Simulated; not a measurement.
Computed results, one entry a study.

```
The 2H-WSTe bilayer (2H stacking) between two gates
1.0
     3.32504    0.00000    0.00000
    -1.66252    2.87957    0.00000
     0.00000    0.00000   50.48168
Te W S
2 2 2
Direct
  0.33333 0.66667 0.40213
  0.00000 0.00000 0.53035
  0.00000 0.00000 0.44016
  0.33333 0.66667 0.56842
  0.33333 0.66667 0.46963
  0.00000 0.00000 0.59787
# method: plane-wave DFT, PBE-D3(BJ), built-in PAW (and 1 further level or step)
# program: unnamed code
# settings of one run: cutoff 420 eV, 24×24×1 k-mesh, Fermi-Dirac occupations, smearing width 0.02585 eV, 2 layers, stack 2H-WSTe bilayer (2H stacking), gates two, opposite, displacement field 0, PAW set soft 2, distance from the layer to a gate 6 Å
# cost: 8 runs, 5.1 min in all on 4 threads of AMD EPYC 9R14 (Zen 4), shared host (the runs of this entry)
# notes: The program’s warnings: xc potential rough in thin density. Spin-orbit coupling is left out, which matters for the bands of elements this heavy.
# gap with uncharged gates: 0.112 eV
# electrostatic distance between the gates: 9.66 Å
# geometric distance between the gates: 21.9 Å
# gap at 4.34 V/nm: none
```

[Logs are printed without paths, hosts, clocks, repeated set-up lines and the standing remarks that a program may print on its own settings, such as how far it seeks lower states.]

[Hosts, paths, dates, database ids (printed as entryN), source tags and the programs' standing remarks are cut or masked in the printed files.]

[Maps of the electrostatic potential energy from the program leave out the sawtooth potential of an applied field or a dipole correction, so their vacuum need not be flat; planar profiles and work functions include it.]
